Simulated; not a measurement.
# Si on Pb(111): change of the work function, part 2 of 3

Wanted: Δφ(θ) for Si/Pb(111), starting from the fcc site.

Plane-wave DFT, PBE, built-in PAW (the session's first sound run).

So far, work function, upper face (eV): step 2 (the clean slab) 3.75; step 3 (37 atoms, coverage 0.111 ML, cell 3x3) 4.15.

### 4. The covered slab, k-mesh 5×5×1, coverage 0.25 ML

System of this step: Si/Pb(111). The cell holds 17 atoms: 16 Pb and 1 Si. Its edges and angles: a = 7.000 Å, b = 7.000 Å, c = 28.470 Å, α = 90.0°, β = 90.0°, γ = 60.0°. Vacuum lies along c.

Another coverage, to see how the dipoles act on each other as their distance changes.

Contents of input.yaml:

```yaml
crystal:
  lattice:
    - [7.0003571338, 1.0e-10, 0.0]
    - [3.5001785668, 6.0624871134, 0.0]
    - [0.0, 0.0, 28.4704941664]
  atoms:
    - { symbol: Pb, position: [0.0, 0.0, 0.316116747] }
    - { symbol: Pb, position: [0.1666666667, 0.1666666667, 0.4164972959] }
    - { symbol: Pb, position: [0.3333333333, 0.3333333333, 0.5222009591] }
    - { symbol: Pb, position: [0.0, 0.0, 0.6210695261] }
    - { symbol: Pb, position: [0.0, 0.5, 0.316116747] }
    - { symbol: Pb, position: [0.1666666667, 0.6666666667, 0.4164972959] }
    - { symbol: Pb, position: [0.3333333333, 0.8333333333, 0.5222009591] }
    - { symbol: Pb, position: [0.0, 0.5, 0.6210695261] }
    - { symbol: Pb, position: [0.5, 0.0, 0.316116747] }
    - { symbol: Pb, position: [0.6666666667, 0.1666666667, 0.4164972959] }
    - { symbol: Pb, position: [0.8333333333, 0.3333333333, 0.5222009591] }
    - { symbol: Pb, position: [0.5, 0.0, 0.6210695261] }
    - { symbol: Pb, position: [0.5, 0.5, 0.316116747] }
    - { symbol: Pb, position: [0.6666666667, 0.6666666667, 0.4164972959] }
    - { symbol: Pb, position: [0.8333333333, 0.8333333333, 0.5222009591] }
    - { symbol: Pb, position: [0.5, 0.5, 0.6210695261] }
    - { symbol: Si, position: [0.1666666667, 0.1666666667, 0.683883253] }
kpoints:
  mp_grid: { grid: [5, 5, 1] }
hamiltonian:
  xc: pbe
scf:
  occupations: { method: fermi_dirac, width: 0.1 }
  convergence: { dr2_threshold: 1.0e-08 }
efield:
  axis: 3
  dipole_correction: true
  ramp_position: 0.97
  ramp_width: 0.06
relax:
  f_tol: 0.02
  max_steps: 60
  constraints: [{ sites: [0, 1, 4, 5, 8, 9, 12, 13] }]
output:
  bader: true
  dos: { projected: true, e_range: [-8, 4] }
  write_potential: true
  write_density: true
  volumetric_format: npy
  elf: true
```

Command:

```
$ dft run input.yaml --threads 4 --pin off --max-ram 12288MiB --backend cpu --events-out ev --progress --plain --runs-dir out
```

It took 2.8 min on 4 threads of Arm Neoverse V1, shared host; peak memory 3.5 GiB.

Step by step:

```
step  energy less that of the first step (eV)  largest force component (eV/Å)
   1                                   0.0000                          0.7634
   2                                  -0.0824                          0.1746
   3                                  -0.0933                          0.0628
   4                                  -0.0952                          0.0606
   5                                  -0.0971                          0.0187
   6                                  -0.0973                          0.0017
```

The run keeps the 6 symmetry operations that it works with, so distortions that break them were not tested.

The atoms that moved most (Å):

```
atom      dx      dy      dz  length
Si17   0.000   0.000   0.225   0.225
Pb15   0.000   0.000  -0.153   0.153
 Pb4  -0.015  -0.009   0.121   0.123
Pb12   0.015  -0.009   0.121   0.123
 Pb8   0.000   0.017   0.121   0.123
Pb11  -0.010   0.006   0.048   0.049
 Pb7   0.000  -0.011   0.048   0.049
 Pb3   0.010   0.006   0.048   0.049
```

The relaxed structure:

```xyz
17
Lattice="7.0004 0.0000 0.0000 3.5002 6.0625 0.0000 0.0000 0.0000 28.4705" Properties=species:S:1:pos:R:3
Pb    0.0000    0.0000    9.0000
Pb    1.7501    1.0104   11.8579
Pb    3.5101    2.0265   14.9152
Pb   -0.0149   -0.0086   17.8035
Pb    1.7501    3.0312    9.0000
Pb    3.5002    4.0417   11.8579
Pb    5.2503    5.0407   14.9152
Pb    1.7501    3.0484   17.8035
Pb    3.5002    0.0000    9.0000
Pb    5.2503    1.0104   11.8579
Pb    6.9905    2.0265   14.9152
Pb    3.5150   -0.0086   17.8035
Pb    5.2503    3.0312    9.0000
Pb    7.0004    4.0417   11.8579
Pb    8.7504    5.0521   14.7139
Pb    5.2503    3.0312   17.7302
Si    1.7501    1.0104   19.6951
```

Numbers from this step:

| Item | Value |
| --- | --- |
| energy at zero smearing | -191135.3114 eV |
| work function, upper face | 4.577 eV |
| work function, lower face | 3.772 eV |
| dipole along the normal | -0.1890 e·Å |
| step between the vacuum levels | 0.8058 eV |

The density of states has structure finer than the step of the table below, so its rows give means over 0.25 eV, whole bins alone (the curve runs from -8 to 1.98 eV). Peaks (eV: height): -7.850: 22.8, -7.220: 26.8, -2.080: 23.1, -0.030: 26.1, 0.450: 42.8, 1.680: 22.3, 1.890: 21.9.

The density of states by energy, zero at the Fermi level; means over each step:

```
energy (eV)  density of states (states/eV a cell)
      -7.75                                  10.9
      -7.50                                  8.33
      -7.25                                  14.6
      -7.00                                  9.05
      -6.75                                  5.56
      -6.50                                     0
      -6.25                                     0
      -6.00                               0.00428
      -5.75                                  1.04
      -5.50                                  3.52
      -5.25                                  3.93
      -5.00                                     0
      -4.75                                     0
      -4.50                                     0
      -4.25                                     0
      -4.00                                     0
      -3.75                                 0.193
      -3.50                                  2.15
      -3.25                                  3.15
      -3.00                                  4.90
      -2.75                                  8.05
      -2.50                                  13.5
      -2.25                                  11.5
      -2.00                                  15.0
      -1.75                                  12.4
      -1.50                                  9.85
      -1.25                                  11.6
      -1.00                                  7.19
      -0.75                                  7.78
      -0.50                                  13.5
      -0.25                                  9.13
       0.00                                  13.4
       0.25                                  4.86
       0.50                                  13.2
       0.75                                  10.0
       1.00                                  8.78
       1.25                                  12.3
       1.50                                  13.5
       1.75                                  10.5
```

Projected DOS per atom over height of the atomic layer and energy from the Fermi level. Layers: Pb4 Pb4 Pb4 Pb4 Si from below.

Values in states/eV, 22 rows by 5 columns, each cell a mean:
```
0.80 0.72 0.68 0.57 0.46
0.95 0.71 0.80 0.66 0.58
0.63 0.47 0.48 0.48 0.72
0.54 0.41 0.45 0.49 0.60
0.67 0.58 0.47 0.47 0.82
0.62 0.40 0.69 0.78 1.93
0.54 0.39 0.31 0.50 0.72
0.64 0.60 0.56 0.56 0.56
0.86 0.84 0.79 0.78 0.63
0.65 0.86 0.82 0.63 0.51
0.43 0.52 0.51 0.43 0.31
0.15 0.26 0.27 0.14 0.06
0.03 0.06 0.06 0.03 0.01
0.00 0.00 0.00 0.00 0.00
0.00 0.00 0.00 0.00 0.00
0.00 0.00 0.00 0.00 0.00
0.00 0.01 0.08 0.41 2.12
0.00 0.00 0.00 0.02 0.09
0.00 0.00 0.00 0.00 0.00
0.68 0.71 0.63 0.44 0.12
0.81 0.68 0.75 0.74 0.22
0.69 0.60 0.61 0.72 0.18
```
Columns: height of the atomic layer (Å) from 9 to 19.7 (not evenly spaced); rows upwards: energy from the Fermi level (eV) from -7.96 to 1.95.

Valence density in the ca plane at fractional y = 0.167, with atoms of Pb and Si within 0.2 Å of it. It is the smooth field of the valence electrons, not physical close to the nuclei.

Ten steps, logarithmic in the rise over the least value, from '0' (0.00 × 1e0 e/Å³) to '9' (8.66 × 1e0 e/Å³), each cell a mean:
```
11222111123343211233432221110000000000000000
11111111123443221234432110000000000000000000
11222211123333211233332100000000000000000000
23455321112222111122221100000000000000000000
24677632111111111112111000000000000000000000
35899742111111100111110000000000000000000000
35899742111111100111110000000000000000000000
24788642111111111111111000000000000000000000
23455421112222111122221000000000000000000000
12232211122333211223332100000000000000000000
11111111123443221234432110000000000000000000
11122111123443211234432211100000000000000000
12333321112332211123332222211000000000000000
23566531111222111112223333321000000000000000
25798742111111111111223332332100000000000000
36899742111111100111223311332100000000000000
35899742111111110111223322332100000000000000
24576532111221111112223333321000000000000000
12344321112332211123332232211000000000000000
```
Columns run along c (16.0 Å, from fractional 0.38 to 0.94 of the cell), rows up along a (7.0 Å). Atoms in or near the plane, at fractional coordinates: Pb at (0.42, 0.17), Pb at (0.42, 0.67), Si at (0.69, 0.17).

Electrostatic potential energy in the ca plane at fractional y = 0.167, with atoms of Pb and Si within 0.2 Å of it. With pseudopotentials it is smooth inside the atoms' cores, unlike the true potential.

Ten even steps from '0' (-38 eV) to '9' (6 eV), each cell a mean:
```
99988999987667899876678999999999999999999999
99999999987557899875578999999999999999999999
99888899988767899887778999999999999999999999
98534689998888999988889999999999999999999999
85000168999999999999999999999999999999999999
72021048999999999999999999999999999999999999
72032048999999999999999999999999999999999999
84000168999999999999999999999999999999999999
87423589998888999988889999999999999999999999
99888899988777899887788999999999999999999999
99999999987657899875578999999999999999999999
99988999987667899876678999999999999999999999
98766889998778899987788888899999999999999999
86201479999888999998888643689999999999999999
83010058999999999999987300168999999999999999
72032048999999999999987100058999999999999999
83011058999999999999987200168999999999999999
86200379999889999998888632589999999999999999
98766789998878899988888887899999999999999999
```
Columns run along c (16.0 Å, from fractional 0.38 to 0.94 of the cell; values clipped at the 3rd and 97th percentile), rows up along a (7.0 Å). Atoms in or near the plane, at fractional coordinates: Pb at (0.42, 0.17), Pb at (0.42, 0.67), Si at (0.69, 0.17).

ELF in the ca plane at fractional y = 0.167, with atoms of Pb and Si within 0.2 Å of it. It is the smooth field of the valence electrons, not physical close to the nuclei.

Values, 10 rows by 16 columns, each cell a mean:
```
0.23 0.24 0.17 0.32 0.38 0.28 0.30 0.35 0.39 0.52 0.43 0.14 0.02 0.00 0.00 0.00
0.28 0.34 0.23 0.28 0.35 0.25 0.30 0.34 0.25 0.12 0.07 0.02 0.00 0.00 0.00 0.00
0.34 0.21 0.34 0.21 0.24 0.15 0.20 0.25 0.15 0.03 0.01 0.00 0.00 0.00 0.00 0.00
0.32 0.09 0.35 0.20 0.21 0.12 0.16 0.22 0.13 0.02 0.00 0.00 0.00 0.00 0.00 0.00
0.32 0.37 0.29 0.25 0.31 0.22 0.27 0.32 0.21 0.06 0.02 0.01 0.00 0.00 0.00 0.00
0.23 0.24 0.17 0.32 0.38 0.28 0.31 0.36 0.32 0.33 0.25 0.08 0.01 0.00 0.00 0.00
0.27 0.34 0.23 0.28 0.35 0.26 0.26 0.33 0.54 0.77 0.70 0.27 0.03 0.00 0.00 0.00
0.33 0.21 0.35 0.18 0.22 0.16 0.16 0.33 0.57 0.77 0.90 0.47 0.06 0.00 0.00 0.00
0.32 0.09 0.36 0.17 0.18 0.14 0.14 0.34 0.49 0.75 0.92 0.51 0.07 0.00 0.00 0.00
0.31 0.37 0.29 0.24 0.31 0.23 0.22 0.32 0.62 0.83 0.81 0.37 0.04 0.00 0.00 0.00
```
Columns run along c (16.0 Å, from fractional 0.38 to 0.94 of the cell), rows up along a (7.0 Å). Atoms in or near the plane, at fractional coordinates: Pb at (0.42, 0.17), Pb at (0.42, 0.67), Si at (0.69, 0.17).

The relaxation took 6 steps and lowered the energy by 0.097 eV; the largest force on the free atoms ends at 0.0017 eV/Å.

By hand: a sheet of dipoles makes a step −p/(ε₀A) in the electron's potential. With e/ε₀ = 180.95 V·Å, p = -0.1890 e·Å and A = 42.44 Å², that is −180.95 × (-0.1890) / 42.44 = +0.806 eV, and the two vacuum levels of the run differ by +0.806 eV.

The covered face has 4.58 eV, +0.83 eV against the clean one; the bare back face has moved by +0.03 eV, a measure of how thin the slab is.

### 5. The covered slab, k-mesh 5×5×1, coverage 0.5 ML

System of this step: Si/Pb(111). The cell holds 18 atoms: 16 Pb and 2 Si. Its edges and angles: a = 7.000 Å, b = 7.000 Å, c = 28.470 Å, α = 90.0°, β = 90.0°, γ = 60.0°. Vacuum lies along c.

Edit input.yaml of step 4 so:

```diff
@@ -23,2 +23,3 @@
     - { symbol: Si, position: [0.1666666667, 0.1666666667, 0.683883253] }
+    - { symbol: Si, position: [0.6666666667, 0.1666666667, 0.683883253] }
 kpoints:
@@ -45,2 +46 @@
   volumetric_format: npy
-  elf: true
```

It took 7.4 min on 4 threads; peak memory 4 GiB; 29 min of CPU time.

Relaxation path:

```
step  energy less that of the first step (eV)  largest force component (eV/Å)
   1                                   0.0000                          1.2035
   2                                  -0.2648                          0.2730
   3                                  -0.3049                          0.0795
   4                                  -0.3121                          0.0496
   5                                  -0.3119                          0.0752
   6                                  -0.3144                          0.0081
   7                                  -0.3150                          0.0061
   8                                  -0.3152                          0.0045
   9                                  -0.3152                          0.0024
```

Relaxation step 5 was tried and not accepted.

The run keeps the 4 symmetry operations that it works with, so distortions that break them were not tested.

The atoms that moved most (Å):

```
atom     dx      dy      dz  length
Si17  0.000  -0.083   0.292   0.304
Si18  0.000  -0.083   0.292   0.304
 Pb4  0.000  -0.255   0.147   0.295
Pb12  0.000  -0.255   0.147   0.295
Pb16  0.000  -0.181   0.060   0.191
 Pb8  0.000  -0.181   0.060   0.191
Pb15  0.000  -0.016  -0.058   0.060
 Pb7  0.000  -0.016  -0.058   0.060
```

The relaxed structure:

```
Pb Si
1.0
     7.00036    0.00000    0.00000
     3.50018    6.06249    0.00000
     0.00000    0.00000   28.47049
Pb Si
16 2
Direct
  0.00000 0.00000 0.31612
  0.16667 0.16667 0.41650
  0.33535 0.32931 0.52227
  0.02104 0.95791 0.62625
  0.00000 0.50000 0.31612
  0.16667 0.66667 0.41650
  0.33469 0.83062 0.52017
  0.01494 0.47013 0.62316
  0.50000 0.00000 0.31612
  0.66667 0.16667 0.41650
  0.83535 0.32931 0.52227
  0.52104 0.95791 0.62625
  0.50000 0.50000 0.31612
  0.66667 0.66667 0.41650
  0.83469 0.83062 0.52017
  0.51494 0.47013 0.62316
  0.17352 0.15297 0.69416
  0.67352 0.15297 0.69416
```

The relaxation took 9 steps and lowered the energy by 0.32 eV; the largest force on the free atoms ends at 0.0024 eV/Å.

The covered face has 4.75 eV, +1.00 eV against the clean one; the bare back face has moved by -0.01 eV, a measure of how thin the slab is.

### 6. Adsorbate added, k-mesh 10×10×1, coverage 1 ML

System of this step: Si/Pb(111). The cell holds 5 atoms: 4 Pb and 1 Si. Cell: a = 3.500 Å, b = 3.500 Å, c = 28.470 Å, α = 90.0°, β = 90.0°, γ = 60.0°. Vacuum lies along c.

input.yaml, the sections that differ from step 5:

```yaml
crystal:
  lattice:
    - [3.5001785669, 0.0, 0.0]
    - [1.7500892834, 3.0312435567, 0.0]
    - [0.0, 0.0, 28.4704941664]
  atoms:
    - { symbol: Pb, position: [0.0, 0.0, 0.316116747] }
    - { symbol: Pb, position: [0.3333333333, 0.3333333333, 0.4164972959] }
    - { symbol: Pb, position: [0.6666666667, 0.6666666667, 0.5222009591] }
    - { symbol: Pb, position: [0.0, 0.0, 0.6210695261] }
    - { symbol: Si, position: [0.3333333333, 0.3333333333, 0.683883253] }
kpoints:
  mp_grid: { grid: [10, 10, 1] }
relax:
  f_tol: 0.02
  max_steps: 60
  constraints: [{ sites: [0, 1] }]
output:
  bader: true
  write_potential: true
  write_density: true
  volumetric_format: npy
# hamiltonian, scf, efield: as in step 5
```

The job ended after 21 s (4 threads; peak memory 0.62 GiB; 82 s of CPU time).

Step by step:

```
step  energy less that of the first step (eV)  largest force component (eV/Å)
   1                                   0.0000                          1.5536
   2                                  -0.2522                          0.3562
   3                                  -0.3036                          0.1377
   4                                  -0.3128                          0.0690
   5                                  -0.3135                          0.0091
```

The run keeps the 6 symmetry operations that it works with, so distortions that break them were not tested.

The atoms that moved most (Å):

```
atom     dx     dy      dz  length
 Si5  0.000  0.000   0.572   0.572
 Pb4  0.000  0.000   0.144   0.144
 Pb3  0.000  0.000  -0.087   0.087
```

Final coordinates:

```cif
data_structure
_symmetry_space_group_name_H-M 'P 1'
_symmetry_Int_Tables_number 1
_cell_length_a 3.5002
_cell_length_b 3.5002
_cell_length_c 28.4705
_cell_angle_alpha 90.000
_cell_angle_beta 90.000
_cell_angle_gamma 60.000
_cell_volume 302.07
loop_
_atom_site_label
_atom_site_type_symbol
_atom_site_fract_x
_atom_site_fract_y
_atom_site_fract_z
_atom_site_occupancy
Pb1 Pb 0.00000 0.00000 0.31612 1
Pb2 Pb 0.33333 0.33333 0.41650 1
Pb3 Pb 0.66667 0.66667 0.51915 1
Pb4 Pb 0.00000 0.00000 0.62613 1
Si5 Si 0.33333 0.33333 0.70396 1
```

The relaxation took 5 steps and lowered the energy by 0.31 eV; the largest force on the free atoms ends at 0.0091 eV/Å.

The covered face has 4.67 eV, +0.92 eV against the clean one; the bare back face has moved by -0.16 eV, a measure of how thin the slab is.

### 7. Work function against coverage

This step: plane-wave DFT, PBE, built-in PAW; work function against coverage.

The runs are now put side by side.

This step gave:

* work function of the clean face: 3.748 eV
* largest change of the work function: 1.004 eV

Table of work function of the covered face by coverage:

```
coverage (adsorbates/nm²)  work function of the covered face (eV)
                     0.00                                    3.75
                     1.05                                    4.15
                     2.36                                    4.58
                     4.71                                    4.75
                     9.43                                    4.67
```

The dipole per adsorbate comes from the change of the cell's dipole. Coverage, by row:

```
coverage (1/nm²)  coverage (ML)  work function (eV)  change (eV)  dipole per adsorbate, positive end outwards (debye)  mean height of the added atoms over the highest substrate atom (Å)
           1.047         0.1111               4.155       0.4067                                               -0.984                                                               1.832
           2.356           0.25               4.577       0.8293                                               -0.902                                                               1.892
           4.713            0.5               4.752        1.004                                               -0.572                                                               1.933
           9.425              1               4.666       0.9176                                               -0.303                                                               2.216
```

### 8. The 0.25 ML cell at another level of theory, cutoff 420 eV, functional PBEsol

This step: plane-wave DFT, PBEsol, built-in PAW.

System of this step: Si/Pb(111). The cell holds 17 atoms: 16 Pb and 1 Si. Cell: a = 7.000 Å, b = 7.000 Å, c = 28.470 Å, α = 90.0°, β = 90.0°, γ = 60.0°. Vacuum lies along c.

The geometry is kept and the functional is PBEsol.

Contents of input.yaml:

```yaml
crystal:
  lattice:
    - [7.0003571338, 1.0e-10, 0.0]
    - [3.5001785668, 6.0624871134, 0.0]
    - [0.0, 0.0, 28.4704941664]
  atoms:
    - { symbol: Pb, position: [0.0, 0.0, 0.316116747] }
    - { symbol: Pb, position: [0.1666666667, 0.1666666667, 0.4164972959] }
    - { symbol: Pb, position: [0.3342744073, 0.3342744073, 0.5238813415] }
    - { symbol: Pb, position: [-0.0014142672, -0.0014142672, 0.6253320683] }
    - { symbol: Pb, position: [0.0, 0.5, 0.316116747] }
    - { symbol: Pb, position: [0.1666666667, 0.6666666667, 0.4164972959] }
    - { symbol: Pb, position: [0.3342744073, 0.8314511853, 0.5238813415] }
    - { symbol: Pb, position: [-0.0014142672, 0.5028285344, 0.6253320683] }
    - { symbol: Pb, position: [0.5, 0.0, 0.316116747] }
    - { symbol: Pb, position: [0.6666666667, 0.1666666667, 0.4164972959] }
    - { symbol: Pb, position: [0.8314511853, 0.3342744073, 0.5238813415] }
    - { symbol: Pb, position: [0.5028285344, -0.0014142672, 0.6253320683] }
    - { symbol: Pb, position: [0.5, 0.5, 0.316116747] }
    - { symbol: Pb, position: [0.6666666667, 0.6666666667, 0.4164972959] }
    - { symbol: Pb, position: [0.8333333333, 0.8333333333, 0.5168136626] }
    - { symbol: Pb, position: [0.5, 0.5, 0.62275766] }
    - { symbol: Si, position: [0.1666666667, 0.1666666667, 0.6917712926] }
kpoints:
  mp_grid: { grid: [5, 5, 1] }
hamiltonian:
  xc: pbesol
scf:
  occupations: { method: fermi_dirac, width: 0.1 }
  convergence: { dr2_threshold: 1.0e-08 }
efield:
  axis: 3
  dipole_correction: true
  ramp_position: 0.97
  ramp_width: 0.06
output:
  write_potential: true
  write_density: true
  volumetric_format: npy
```

It took 36 s on 4 threads; peak memory 3.3 GiB; 2.4 min of CPU time.

Numbers from this step:

* energy at zero smearing: -188696.7904 eV
* work function, upper face: 4.620 eV
* work function, lower face: 3.870 eV
* dipole along the normal: -0.1760 e·Å
* step between the vacuum levels: 0.7506 eV

The work function comes to 4.62 eV, +0.04 eV from the first level.

(Part 2 of 3 ends here.)

[Logs are printed without paths, hosts, clocks, repeated set-up lines and the standing remarks that a program may print on its own settings, such as how far it seeks lower states.]

[Hosts, paths, dates, database ids (printed as entryN), source tags and the programs' standing remarks are cut or masked in the printed files.]

[Maps of the electrostatic potential energy from the program leave out the sawtooth potential of an applied field or a dipole correction, so their vacuum need not be flat; planar profiles and work functions include it.]

[The density of states shown here was stored with 400 of the rows of the run's finer table, so its peaks can read low, often by over a quarter, or be missed, and its means over a window can be off by a tenth or more.]
